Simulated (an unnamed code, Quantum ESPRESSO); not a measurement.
**BP (001), zinc blende: a film clamped to its substrate**

A thin film takes the in-plane lattice of its substrate and is free along the normal. How do the free axis and the stress follow the misfit? The strained cell has c along the film normal; unstrained it is a = 3.1961 Å, b = 3.1961 Å, c = 4.5200 Å, α = 90.00°, β = 90.00°, γ = 90.00°, with 4 atoms.

Calculated with the unnamed code, PBEsol, PAW files of the set soft_1, cutoff 600 eV, Fermi–Dirac smearing 0.02 eV, k-mesh 9×9×6, no spin polarisation, no spin-orbit coupling.

Relaxed positions at 0 %:

```csv
atom,x,y,z
P,0.5000,0.0000,0.7500
P,0.0000,0.5000,0.2500
B,0.0000,0.0000,0.0000
B,0.5000,0.5000,0.5000
```

```csv
ε∥ (%),a (Å),c (Å),ε⊥ (%),"σ (GPa, tension positive)"
−3,3.1002,4.5833,1.401,−13.02
−2,3.1322,4.5622,0.935,−8.39
−1,3.1641,4.5411,0.468,−4.06
0,3.1961,4.5200,0.000,−0.02
2,3.2600,4.4776,−0.938,7.25
3,3.2920,4.4562,−1.410,10.51
```

**Question.** A film of this kind shows the reflection with d = c/4 at 2θ = 86.454° (Cu Kα1, λ = 1.5406 Å). What are its in-plane strain and stress?

Least squares with y = y0 + y1 ε + y2 ε² (ε in %) gives ε⊥ = 0.000 + (−0.4684) ε + (−0.0005) ε² and σ = −0.01 + (3.918) ε + (−0.138) ε² GPa. The linear terms put the ratio of free to applied strain at −0.468 and the biaxial modulus at 392 GPa.

Bragg's law gives c = 4λ/(2 sin θ) = 4.4988 Å, so ε⊥ = −0.468 %. Solving the quadratic for the root near zero gives ε∥ = 1.00 % and σ = 3.76 GPa. The run was made at +1 % and its stress is 3.74 GPa.

For a cubic crystal strained in (001), ε⊥/ε∥ = −R with R = 2C12/C11, the modulus is C11 + C12 − 2C12²/C11 = C11(1 + R/2 − R²/2), so C11 = 348 GPa and C12 = 82 GPa.

The negative ε² term means that the crystal stiffens in compression and softens in tension.

The same fit over all rows at other levels or in other programs gives the strain ratio = −0.467 with PBEsol (Quantum ESPRESSO, GBRV).

Measured cost of this study's runs, whether or not they are used above (PBEsol, BP), on shared hosts:

| program | run | atoms | k-mesh | cutoff | hardware | runs | wall time |
| --- | --- | --- | --- | --- | --- | --- | --- |
| unnamed code | cell relaxation | 2 | 10×10×10 | 600 eV | 8 threads of Arm Neoverse N1 | 1 | 2.1 s |
| unnamed code | cell relaxation and bands | 4 | 9×9×6 | 600 eV | 8 threads of Arm Neoverse N1 | 7 | 7.5 to 9.4 s each |

[Logs are printed without paths, hosts, clocks, repeated set-up lines and the standing remarks that a program may print on its own settings, such as how far it seeks lower states.]

[This study's Quantum ESPRESSO runs used version 7.5.]
